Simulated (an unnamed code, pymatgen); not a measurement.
**What cell gives these lines?**

The list is the powder pattern of one crystalline phase, taken with X-rays of λ = 0.6199 Å. It contains Ru, Rb and F. Its calculated density is 5.52 g/cm³.

Simulated with pymatgen: kinematic powder X-ray diffraction, neutral independent atoms without anomalous dispersion, Lorentz-polarisation factor of an unpolarised beam without monochromator; no thermal factor. Listed are lines of intensity 1 or more between 1° and 40°.

```
2θ (°)   d (Å)      I
 8.496  4.1844    5.9
12.026  2.9588  100.0
14.742  2.4159    2.4
17.039  2.0922   41.8
19.068  1.8713    2.5
20.907  1.7083   45.8
24.187  1.4794   28.6
25.679  1.3948    1.1
27.093  1.3232   21.5
29.736  1.2079    9.5
32.181  1.1183   24.8
34.470  1.0461    4.2
36.633  0.9863   12.1
38.691  0.9357   11.0
```

**Task.** Index the lines, give the cell and say what the absences tell of the space group.

Take 1/d² = (2 sin θ/λ)² for each line. The values are whole multiples N of one number, 0.057113 Å⁻², so the metric is cubic with N = h² + k² + l².

| 2θ (°) | 1/d² (Å⁻²) | N | hkl | a = d√N (Å) |
| --- | --- | --- | --- | --- |
| 8.496 | 0.05711 | 1 | 100 | 4.1843 |
| 12.026 | 0.11422 | 2 | 110 | 4.1844 |
| 14.742 | 0.17133 | 3 | 111 | 4.1845 |
| 17.039 | 0.22845 | 4 | 200 | 4.1844 |
| 19.068 | 0.28557 | 5 | 210 | 4.1844 |
| 20.907 | 0.34267 | 6 | 211 | 4.1845 |
| 24.187 | 0.45690 | 8 | 220 | 4.1844 |
| 25.679 | 0.51403 | 9 | 221, 300 | 4.1844 |
| 27.093 | 0.57111 | 10 | 310 | 4.1845 |
| 29.736 | 0.68534 | 12 | 222 | 4.1844 |
| 32.181 | 0.79958 | 14 | 321 | 4.1844 |
| 34.470 | 0.91381 | 16 | 400 | 4.1844 |
| 36.633 | 1.02804 | 18 | 411, 330 | 4.1844 |
| 38.691 | 1.14226 | 20 | 420 | 4.1844 |

Cell: a = 4.1844 Å; volume 73.3 Å³.

In the true structure no condition holds for general hkl: the lattice is primitive. The space group sets no further condition on zones or rows. Absences alone leave P23, Pm-3, P432, P-43m and Pm-3m; intensities must choose among them.

The cell's mass is ρV/1.6605 = 244 u, which 1 × RbRuF3 (243.53 u each) matches.

Structure used (RbRuF₃, Pm-3m (no. 221)):

```csv
site,atom,x,y,z
1b,Ru,1/2,1/2,1/2
1a,Rb,0,0,0
3c,F,1/2,0,1/2
```

A made-up structure: cell and coordinates come from a PBEsol relaxation of a made-up starting structure.

Wall times of the underlying runs (RbRuF3), all on 4 threads of Intel Xeon at 2.60GHz (Ice Lake), shared host:

| program | run | level | atoms | k-mesh | cutoff | wall time |
| --- | --- | --- | --- | --- | --- | --- |
| pymatgen | X-ray powder pattern | – | – | – | – | 1.3 s |
| unnamed code | cell relaxation | PBEsol | 5 | 6×6×6 | 420 eV | 4.2 s |

[Logs are printed without paths, hosts, clocks, repeated set-up lines and the standing remarks that a program may print on its own settings, such as how far it seeks lower states.]

[A formula made up here can match a known compound.]
